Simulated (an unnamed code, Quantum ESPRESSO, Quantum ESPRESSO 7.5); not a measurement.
# Charging Li(110), 4 layers, one monolayer of Na on longbridge sites

How does the Fermi level of Li(110), 4 layers, one monolayer of Na on longbridge sites move as charge is added against a counter-electrode?

Method: plane-wave DFT, PBE, GBRV ultrasoft pseudopotentials (geometry by the unnamed code with PAW datasets; geometry under PBE), in Quantum ESPRESSO 7.5.

## (1) Set-up

The cell holds 5 atoms: 4 Li and 1 Na. Cell: a = 3.022 Å, b = 3.022 Å, c = 25.403 Å, α = 90.0°, β = 90.0°, γ = 70.5°. It derives from Li. Vacuum lies along c.

## (2) Geometry from the unnamed code

The geometry comes first, from a plane-wave PAW code, so that the later runs on this slab share one structure.

input.yaml

```yaml
crystal:
  lattice:
    - [2.4678026663, -1.745, 0.0]
    - [2.4678026663, 1.745, 0.0]
    - [0.0, 0.0, 25.403407999]
  atoms:
    - { symbol: Li, position: [0.0, 0.0, 0.3070454169] }
    - { symbol: Li, position: [0.5, 0.5, 0.404189968] }
    - { symbol: Li, position: [0.0, 0.0, 0.5013345191] }
    - { symbol: Li, position: [0.5, 0.5, 0.5984790702] }
    - { symbol: Na, position: [0.0, 0.0, 0.6916213292] }
kpoints:
  mp_grid: { grid: [8, 8, 1] }
hamiltonian:
  xc: pbe
scf:
  occupations: { method: fermi_dirac, width: 0.1 }
  convergence: { dr2_threshold: 1.0e-08 }
efield:
  axis: 3
  dipole_correction: true
  ramp_position: 0.97
  ramp_width: 0.04
relax:
  f_tol: 0.01
  constraints: [{ sites: [0, 1] }]
output:
  write_potential: true
  write_density: true
  volumetric_format: npy
```

The run is started by

```sh
$ dft run input.yaml --threads 2 --pin off --max-ram 4096MiB --backend cpu --events-out ev --progress --plain --runs-dir out
```

Numbers of over 12 decimals in the logs are rounded to 6 here.

What it wrote:

```text
Engine: dft, x86_64-unknown-linux-gnu
Pseudopotentials: kind: paw
Pseudopotential: Li, paw, valence charge 3, recommended cutoff 420 eV (normal), Li.paw
Pseudopotential: Na, paw, valence charge 9, recommended cutoff 420 eV (normal), Na.paw
Functional definition: PBE
  parameter kappa = 0.804
  parameter beta = 0.066725
  exchange = pbe_x(kappa = kappa, mu = beta*pi^2/3)
  correlation = pbe_c(beta = beta)
Crystal: 5 atoms, lattice volume = 218.790 Å³
Basis set: ecut = 420 eV, 4225 PW (Γ), exchange–correlation on 48×48×360 points (8 copies of the dense FFT grid, shifted against one another)
Bands: 16, of which v1, the nominal top of the filled ones, is band 11 counted from 1 (10 counted from 0)
Symmetry: 4 space group operations
Space group: Cmm2 (ITA 35), of the structure as read, at distance tolerance 6.0e-5 Å
k-points: 21 of 64
Non-local potential: Li, projectors of the file, l = 0: 3, l = 1: 2, l = 2: 1
Non-local potential: Na, projectors of the file, l = 0: 3, l = 1: 2, l = 2: 1
PAW form: soft (Blöchl's): semilocal exchange-correlation on the pseudo side does not see the compensation charge
PAW one-centre angular grid: Li, 110 points (default); XC on 64 Gauss nodes
PAW one-centre angular grid: Na, 110 points (default); XC on 64 Gauss nodes
Initial density: superposition of atomic densities (neutral atoms: chi_scale 0, normalization atom), corrected by the library's trained network
Initial wavefunctions: pseudopotential atomic-orbital guess
Functional: x = pbe(κ = 0.804, μ = 0.219515), c = pbe(β = 0.066725)
SCF iter   1: F=—  HF=-2304.554739 eV  |F-HF|=—  |Δ(HF+E_count)|=         —  Δρ=1.90e-3  dr2=4.39e-1  ethr=1.77e-3  p=0.038 e·Å  D=3.13e-2 V/Å  ΔV_dip=-0.79 eV  dr2_dipole=3.05e-1  V_vac-E_F(+/−)=2.47/3.27 eV  ⟨swp⟩=6.2  Hψ=1848  notcnv=0
efield: sawtooth ramp at fractional position 0.9700 (set: `efield.ramp_position`, or a place that a band, a saddle search or an elastic batch's reference lends), width 0.0400; the density the first Hamiltonian is built on has a dipole p = 0.038 e·Å; the dipole correction subtracts the counter field D = 3.13e-2 V/Å, which shifts the + side's vacuum level by -0.79 eV against the − side's; the planar-averaged density in the ramp window peaks in size at 1.0e-4 e/Å³
preconditioner: auto → LDOS  [metal: Δε(μ)=0.076 eV  Ē_g=3.639 eV  σ=0.100 eV  W_gap=0.18  n_scr=14 (ndim 8)  ℏωp=5.6 eV  f_vac=0.436  D(μ)=2.55/eV (n_scr^D=10)  β→1.0]
SCF iter   2: F=—  HF=-2304.530620 eV  |F-HF|=—  |Δ(HF+E_count)|=   2.41e-2  Δρ=6.25e-4  dr2=1.68e-3  ethr=1.77e-3  p=0.024 e·Å  D=1.98e-2 V/Å  ΔV_dip=-0.50 eV  dr2_dipole=2.85e-5  V_vac-E_F(+/−)=2.78/3.28 eV  ⟨swp⟩=1.8  Hψ=531  notcnv=0
SCF iter   3: F=—  HF=-2304.531506 eV  |F-HF|=—  |Δ(HF+E_count)|=   8.86e-4  Δρ=2.01e-4  dr2=1.84e-3  ethr=8.00e-6  p=0.021 e·Å  D=1.71e-2 V/Å  ΔV_dip=-0.43 eV  dr2_dipole=1.00e-3  V_vac-E_F(+/−)=2.85/3.28 eV  ⟨swp⟩=2.0  Hψ=505  notcnv=0
SCF iter   4: F=—  HF=-2304.531395 eV  |F-HF|=—  |Δ(HF+E_count)|=   1.11e-4  Δρ=1.06e-4  dr2=4.41e-5  ethr=8.00e-6  p=0.018 e·Å  D=1.47e-2 V/Å  ΔV_dip=-0.37 eV  dr2_dipole=9.94e-6  V_vac-E_F(+/−)=2.92/3.29 eV  ⟨swp⟩=1.0  Hψ=336  notcnv=0
SCF iter   5: F=—  HF=-2304.531421 eV  |F-HF|=—  |Δ(HF+E_count)|=   2.58e-5  Δρ=6.11e-5  dr2=9.49e-6  ethr=2.10e-7  p=0.016 e·Å  D=1.36e-2 V/Å  ΔV_dip=-0.35 eV  dr2_dipole=2.00e-7  V_vac-E_F(+/−)=2.95/3.29 eV  ⟨swp⟩=2.0  Hψ=555  notcnv=0
SCF iter   6: F=—  HF=-2304.531405 eV  |F-HF|=—  |Δ(HF+E_count)|=   1.57e-5  Δρ=1.92e-5  dr2=1.98e-6  ethr=4.52e-8  p=0.016 e·Å  D=1.33e-2 V/Å  ΔV_dip=-0.34 eV  dr2_dipole=6.12e-7  V_vac-E_F(+/−)=2.96/3.29 eV  ⟨swp⟩=2.0  Hψ=535  notcnv=0
SCF iter   7: F=—  HF=-2304.531405 eV  |F-HF|=—  |Δ(HF+E_count)|=   1.76e-7  Δρ=2.22e-6  dr2=1.33e-8  ethr=9.45e-9  p=0.016 e·Å  D=1.32e-2 V/Å  ΔV_dip=-0.34 eV  dr2_dipole=1.35e-9  V_vac-E_F(+/−)=2.96/3.29 eV  ⟨swp⟩=2.0  Hψ=444  notcnv=0
SCF iter   8: F=-2304.531405 eV  HF=-2304.531405 eV  |F-HF|=5.43e-10  |Δ(HF+E_count)|=   9.99e-9  Δρ=3.69e-7  dr2=1.69e-9  ethr=4.76e-11  p=0.016 e·Å  D=1.32e-2 V/Å  ΔV_dip=-0.34 eV  dr2_dipole=1.65e-9  V_vac-E_F(+/−)=2.96/3.29 eV  ⟨swp⟩=7.0  Hψ=1613  notcnv=0
SCF 1 converged in 8 iterations: F = -2304.531405 eV  dr2 = 1.69e-9
  greatest PAW one-centre occupation: 1.000 electrons in one spin orbital (limit 2), on the Li atom at site 0 (counted from 0), in its partial waves of l = 0
relax step   1: F+E_penalty+E_count = -2304.53140529 eV  Δ(F+E_penalty+E_count) = +0.000e0 eV  max|allowed force component| = 3.736e-1 eV/Å  Δτ_max = 0.0000 Å  (8 SCF iters, accepted)
Initial density: handed on by an earlier stage of this run
Initial wavefunctions: those handed on with the density
iter 1 solved again at ethr=1.87e-3 eV; its pass at ethr=3.10e-3 eV (dr2=3.92e-1 eV) is discarded
SCF iter   1: F=—  HF=-2304.625089 eV  |F-HF|=—  |Δ(HF+E_count)|=         —  Δρ=2.95e-3  dr2=3.51e-1  ethr=1.87e-3  p=0.016 e·Å  D=1.32e-2 V/Å  ΔV_dip=-0.34 eV  dr2_dipole=3.68e-2  V_vac-E_F(+/−)=2.97/3.31 eV  ⟨swp⟩=1.0  Hψ=1837  notcnv=0
efield: sawtooth ramp at fractional position 0.9700 (set: `efield.ramp_position`, or a place that a band, a saddle search or an elastic batch's reference lends), width 0.0400; the density the first Hamiltonian is built on has a dipole p = 0.016 e·Å; the dipole correction subtracts the counter field D = 1.32e-2 V/Å, which shifts the + side's vacuum level by -0.34 eV against the − side's; the planar-averaged density in the ramp window peaks in size at 9.1e-6 e/Å³
preconditioner: auto → LDOS  [metal: Δε(μ)=0.038 eV  Ē_g=3.668 eV  σ=0.100 eV  W_gap=0.09  n_scr=14 (ndim 8)  ℏωp=5.6 eV  f_vac=0.426  D(μ)=2.49/eV (n_scr^D=10)  β→1.0]
SCF iter   2: F=—  HF=-2304.587279 eV  |F-HF|=—  |Δ(HF+E_count)|=   3.78e-2  Δρ=1.08e-3  dr2=1.00e-2  ethr=1.67e-3  p=0.011 e·Å  D=9.35e-3 V/Å  ΔV_dip=-0.24 eV  dr2_dipole=3.13e-3  V_vac-E_F(+/−)=3.07/3.31 eV  ⟨swp⟩=2.0  Hψ=419  notcnv=0
SCF iter   3: F=—  HF=-2304.589497 eV  |F-HF|=—  |Δ(HF+E_count)|=   2.22e-3  Δρ=2.39e-4  dr2=7.63e-4  ethr=4.78e-5  p=0.011 e·Å  D=8.92e-3 V/Å  ΔV_dip=-0.23 eV  dr2_dipole=1.44e-4  V_vac-E_F(+/−)=3.08/3.31 eV  ⟨swp⟩=1.6  Hψ=396  notcnv=0
SCF iter   4: F=—  HF=-2304.589458 eV  |F-HF|=—  |Δ(HF+E_count)|=   3.82e-5  Δρ=5.64e-5  dr2=1.64e-5  ethr=3.64e-6  p=0.010 e·Å  D=8.05e-3 V/Å  ΔV_dip=-0.20 eV  dr2_dipole=1.60e-9  V_vac-E_F(+/−)=3.10/3.31 eV  ⟨swp⟩=1.5  Hψ=351  notcnv=0
[...]
preconditioner: auto → LDOS  [metal: Δε(μ)=0.036 eV  Ē_g=3.673 eV  σ=0.100 eV  W_gap=0.09  n_scr=14 (ndim 8)  ℏωp=5.6 eV  f_vac=0.423  D(μ)=2.57/eV (n_scr^D=10)  β→1.0]
SCF iter   2: F=—  HF=-2304.590946 eV  |F-HF|=—  |Δ(HF+E_count)|=   1.41e-3  Δρ=2.27e-4  dr2=2.85e-3  ethr=1.39e-4  p=0.010 e·Å  D=7.95e-3 V/Å  ΔV_dip=-0.20 eV  dr2_dipole=1.99e-3  V_vac-E_F(+/−)=3.11/3.32 eV  ⟨swp⟩=1.0  Hψ=504  notcnv=0  defer=1
SCF iter   3: F=—  HF=-2304.590950 eV  |F-HF|=—  |Δ(HF+E_count)|=   4.46e-6  Δρ=5.45e-5  dr2=5.95e-5  ethr=1.36e-5  p=0.009 e·Å  D=7.47e-3 V/Å  ΔV_dip=-0.19 eV  dr2_dipole=4.03e-5  V_vac-E_F(+/−)=3.12/3.31 eV  ⟨swp⟩=1.0  Hψ=335  notcnv=0  defer=1
SCF iter   4: F=—  HF=-2304.590954 eV  |F-HF|=—  |Δ(HF+E_count)|=   3.52e-6  Δρ=1.32e-5  dr2=5.08e-6  ethr=2.83e-7  p=0.009 e·Å  D=7.19e-3 V/Å  ΔV_dip=-0.18 eV  dr2_dipole=4.04e-6  V_vac-E_F(+/−)=3.12/3.30 eV  ⟨swp⟩=1.1  Hψ=337  notcnv=0  defer=1
SCF iter   5: F=—  HF=-2304.590934 eV  |F-HF|=—  |Δ(HF+E_count)|=   1.97e-5  Δρ=5.80e-6  dr2=4.03e-7  ethr=2.42e-8  p=0.009 e·Å  D=7.21e-3 V/Å  ΔV_dip=-0.18 eV  dr2_dipole=1.61e-7  V_vac-E_F(+/−)=3.12/3.30 eV  ⟨swp⟩=1.2  Hψ=339  notcnv=0  defer=1
SCF iter   6: F=—  HF=-2304.590934 eV  |F-HF|=—  |Δ(HF+E_count)|=  7.75e-10  Δρ=3.52e-6  dr2=2.22e-8  ethr=1.92e-9  p=0.009 e·Å  D=7.21e-3 V/Å  ΔV_dip=-0.18 eV  dr2_dipole=1.19e-8  V_vac-E_F(+/−)=3.12/3.30 eV  ⟨swp⟩=2.0  Hψ=432  notcnv=0  defer=1
SCF iter   7: F=-2304.590934 eV  HF=-2304.590934 eV  |F-HF|=3.43e-9  |Δ(HF+E_count)|=   6.72e-9  Δρ=3.88e-7  dr2=2.24e-9  ethr=4.76e-11  p=0.009 e·Å  D=7.20e-3 V/Å  ΔV_dip=-0.18 eV  dr2_dipole=2.38e-9  V_vac-E_F(+/−)=3.12/3.30 eV  ⟨swp⟩=7.1  Hψ=1673  notcnv=0
SCF 3 converged in 7 iterations: F = -2304.590934 eV  dr2 = 2.24e-9
relax step   3: F+E_penalty+E_count = -2304.59093386 eV  Δ(F+E_penalty+E_count) = -1.477e-3 eV  max|allowed force component| = 5.189e-3 eV/Å  Δτ_max = 0.0418 Å  (7 SCF iters, accepted)
[...]
relax step   4: F+E_penalty+E_count = -2304.59106390 eV  Δ(F+E_penalty+E_count) = -1.300e-4 eV  max|allowed force component| = 2.410e-3 eV/Å  Δτ_max = 0.0258 Å  (6 SCF iters, accepted)
SCF iter   1: F=—  HF=-2304.591119 eV  |F-HF|=—  |Δ(HF+E_count)|=         —  Δρ=9.71e-5  dr2=8.43e-4  ethr=3.50e-5  p=0.008 e·Å  D=7.00e-3 V/Å  ΔV_dip=-0.18 eV  dr2_dipole=1.50e-4  V_vac-E_F(+/−)=3.12/3.30 eV  ⟨swp⟩=2.3  Hψ=840  notcnv=0  defer=1
efield: sawtooth ramp at fractional position 0.9700 (set: `efield.ramp_position`, or a place that a band, a saddle search or an elastic batch's reference lends), width 0.0400; the density the first Hamiltonian is built on has a dipole p = 0.008 e·Å; the dipole correction subtracts the counter field D = 7.00e-3 V/Å, which shifts the + side's vacuum level by -0.18 eV against the − side's; the planar-averaged density in the ramp window peaks in size at 7.9e-6 e/Å³
preconditioner: auto → LDOS  [metal: Δε(μ)=0.015 eV  Ē_g=3.666 eV  σ=0.100 eV  W_gap=0.04  n_scr=14 (ndim 8)  ℏωp=5.6 eV  f_vac=0.422  D(μ)=2.57/eV (n_scr^D=10)  β→1.0]
SCF iter   2: F=—  HF=-2304.591079 eV  |F-HF|=—  |Δ(HF+E_count)|=   3.98e-5  Δρ=2.64e-5  dr2=1.22e-5  ethr=4.01e-6  p=0.008 e·Å  D=6.93e-3 V/Å  ΔV_dip=-0.18 eV  dr2_dipole=7.64e-6  V_vac-E_F(+/−)=3.13/3.30 eV  ⟨swp⟩=1.0  Hψ=504  notcnv=0  defer=1
SCF iter   3: F=—  HF=-2304.591097 eV  |F-HF|=—  |Δ(HF+E_count)|=   1.76e-5  Δρ=6.90e-6  dr2=7.45e-7  ethr=5.81e-8  p=0.008 e·Å  D=6.91e-3 V/Å  ΔV_dip=-0.18 eV  dr2_dipole=7.51e-10  V_vac-E_F(+/−)=3.13/3.30 eV  ⟨swp⟩=1.2  Hψ=343  notcnv=0  defer=1
SCF iter   4: F=—  HF=-2304.591083 eV  |F-HF|=—  |Δ(HF+E_count)|=   1.37e-5  Δρ=2.61e-6  dr2=1.39e-8  ethr=3.55e-9  p=0.008 e·Å  D=6.92e-3 V/Å  ΔV_dip=-0.18 eV  dr2_dipole=2.11e-9  V_vac-E_F(+/−)=3.13/3.30 eV  ⟨swp⟩=1.6  Hψ=378  notcnv=0  defer=1
SCF iter   5: F=-2304.591083 eV  HF=-2304.591083 eV  |F-HF|=9.07e-10  |Δ(HF+E_count)|=   1.36e-9  Δρ=1.71e-6  dr2=4.15e-9  ethr=4.76e-11  p=0.008 e·Å  D=6.93e-3 V/Å  ΔV_dip=-0.18 eV  dr2_dipole=5.82e-10  V_vac-E_F(+/−)=3.13/3.30 eV  ⟨swp⟩=7.4  Hψ=1754  notcnv=0
SCF 5 converged in 5 iterations: F = -2304.591083 eV  dr2 = 4.15e-9
relax step   5: F+E_penalty+E_count = -2304.59108315 eV  Δ(F+E_penalty+E_count) = -1.925e-5 eV  max|allowed force component| = 7.236e-4 eV/Å  Δτ_max = 0.0126 Å  (5 SCF iters, accepted)
NSCF: frozen V_eff on 21 k-points
the band table was solved once a step of the walk had ended and its energy, with any forces and stress, was formed, with the checks that follow a solve (2199 applications of the Hamiltonian). They found nothing against the state; the energy, forces and stress were not computed again (output.eigenvalues in the input reference)
WARN: The output density's exchange-correlation potential varies sharply where the density is thin. Do not read a vacuum level from v_tot or v_xc, or from such a field of the output density. On a cell that repeats whose density bears no net charge and no dipole along the vacuum's axis use v_es (v_loc + v_h of the components); under efield.dipole_correction with no amplitude use v_es + v_field, which holds any externa [...]
SCF converged after 5 iterations
Free energy (F): -2304.591083 eV
Harris-Foulkes:  -2304.591083 eV  (|F-HF|=9.07e-10)
Internal energy: -2304.506988 eV  (E = F + TS)
E sigma→0 (E₀):  -2304.549036 eV
Entropy (-TS):   -0.084095 eV (-16.819 meV/atom)
Fermi energy:    -0.717780 eV
Dipole field:    D = 0.006963 V/Å  (p = 0.008419 e·Å, saw-weighted, corrected)
Work function:   Φ+ = 3.1264 eV   Φ− = 3.3035 eV
Levels:          The Fermi level and band energies are counted from a zero that moves with the ramp; work functions are not
--- Per-component energies (eV) ---
  E_band       = -651.788438
  E_kinetic    = 204.974018
  E_local      = -6950.108230  (includes V_loc(G=0)·N_el)
  E_nonlocal   = -17.640145
  E_hartree    = 3151.212929
  E_xc         = -78.402404
  E_vxc        = -100.824974  (∫ρ·V_xc dr)
  E_paw        = -347.171166  (= ΣΔE_a)
  E_vpaw       = -90.362266  (= ΣTr[D̂ρ^β])
  E_aug_tail   = 0.000043  (compensation charges beyond the density's cutoff)
  E_efield     = 0.000029  (sawtooth field / dipole correction)
  E_vefield    = -0.254188  (∫n·V_field dr)
  E_ewald      = 1732.627938
  E_smearing   = -0.084095  (= −TS)
  E_closure    = -0.000000  (closes the sum)
  Σ components = -2304.591083   (vs F -2304.591083, Δ=0.00e0)
--- Forces (eV/Å), atoms counted from 1 ---
  atom   1  Li     0.00000000     0.00000000     0.09058419
  atom   2  Li     0.00000000     0.00000000    -0.09108506
  atom   3  Li     0.00000000     0.00000000     0.00072364
  atom   4  Li     0.00000000     0.00000000    -0.00027981
  atom   5  Na     0.00000000     0.00000000     0.00005232
  max |Σ_I F_I| component: 4.71e-6 eV/Å
--- Band table (eV; the first three rows and the last of 21) ---
  k-point 0: bands = [... 7 lower, -25.6740, -4.2219, -3.8796, -3.1856, -2.1565, -1.0550, -0.4556, 1.7123, ... 1 higher]
  k-point 1: bands = [... 7 lower, -25.6797, -3.9822, -3.6379, -2.9466, -1.9215, -0.8052, -0.1756, 1.9691, ... 1 higher]
  k-point 2: bands = [... 7 lower, -25.6828, -3.2863, -2.9173, -2.2323, -1.2332, -0.0877, 0.6603, 2.5820, ... 1 higher]
  k-point 20: bands = [... 7 lower, -25.6985, -0.3287, 0.3077, 1.3706, 2.2796, 2.5170, 2.5416, 2.9639, ... 1 higher]
--- Relaxed structure (5 steps of the walk, 5 accepted, 0 SCFs on fresh bases) ---
  F+E_penalty+E_count = -2304.59108315 eV   max|allowed force component| = 7.236e-4 eV/Å
  atoms:
    - { symbol: Li, position: [0.0, 0.0, 0.307045] }
    - { symbol: Li, position: [0.5, 0.5, 0.404190] }
    - { symbol: Li, position: [0.0, 0.0, 0.498822] }
    - { symbol: Li, position: [0.5, 0.5, 0.592794] }
    - { symbol: Na, position: [0.0, 0.0, 0.702090] }
```

It took 28 s on 2 threads of AMD EPYC 7R43, shared host; peak memory 0.48 GiB; 50 s of CPU time.

Relaxation path:

| step | energy less that of the first step (eV) | largest force component (eV/Å) |
| --- | --- | --- |
| 1 | 0.0000 | 0.3736 |
| 2 | -0.0581 | 0.0539 |
| 3 | -0.0595 | 0.0052 |
| 4 | -0.0597 | 0.0024 |
| 5 | -0.0597 | 0.0007 |

Forces are held to the 4 operations that the run works with; a distortion that breaks them can't arise in this run.

The atoms that moved most (Å):

| atom | dx | dy | dz | length |
| --- | --- | --- | --- | --- |
| Na5 | 0.000 | 0.000 | 0.266 | 0.266 |
| Li4 | 0.000 | 0.000 | -0.144 | 0.144 |
| Li3 | 0.000 | 0.000 | -0.064 | 0.064 |

The relaxed structure:

```cif
data_structure
_symmetry_space_group_name_H-M 'P 1'
_symmetry_Int_Tables_number 1
_cell_length_a 3.0224
_cell_length_b 3.0224
_cell_length_c 25.4034
_cell_angle_alpha 90.000
_cell_angle_beta 90.000
_cell_angle_gamma 70.529
_cell_volume 218.79
loop_
_atom_site_label
_atom_site_type_symbol
_atom_site_fract_x
_atom_site_fract_y
_atom_site_fract_z
_atom_site_occupancy
Li1 Li 0.00000 0.00000 0.30705 1
Li2 Li 0.50000 0.50000 0.40419 1
Li3 Li 0.00000 0.00000 0.49882 1
Li4 Li 0.50000 0.50000 0.59279 1
Na5 Na 0.00000 0.00000 0.70209 1
```

The relaxation lowers the energy by 12 meV an atom. Held were the atoms numbered 1 and 2; the forces quoted are those on the free ones.

Numbers from this step:

```
free energy                     : -2304.5911 eV
energy at zero smearing         : -2304.5490 eV
smearing term TS                : 0.08410 eV
Fermi energy                    : -0.7178 eV
symmetry operations             : 4
work function of the upper face : 3.126 eV
work function of the lower face : 3.303 eV
dipole along the normal         : 0.008419 e·Å
```

[end of part 1 of 5]

[Logs are printed without paths, hosts, clocks, repeated set-up lines and the standing remarks that a program may print on its own settings, such as how far it seeks lower states.]

[Hosts, paths, dates, database ids (printed as entryN), source tags and the programs' standing remarks are cut or masked in the printed files.]

[Maps of the electrostatic potential energy from the unnamed code leave out the sawtooth potential of an applied field or a dipole correction, so their vacuum need not be flat; planar profiles and work functions include it.]
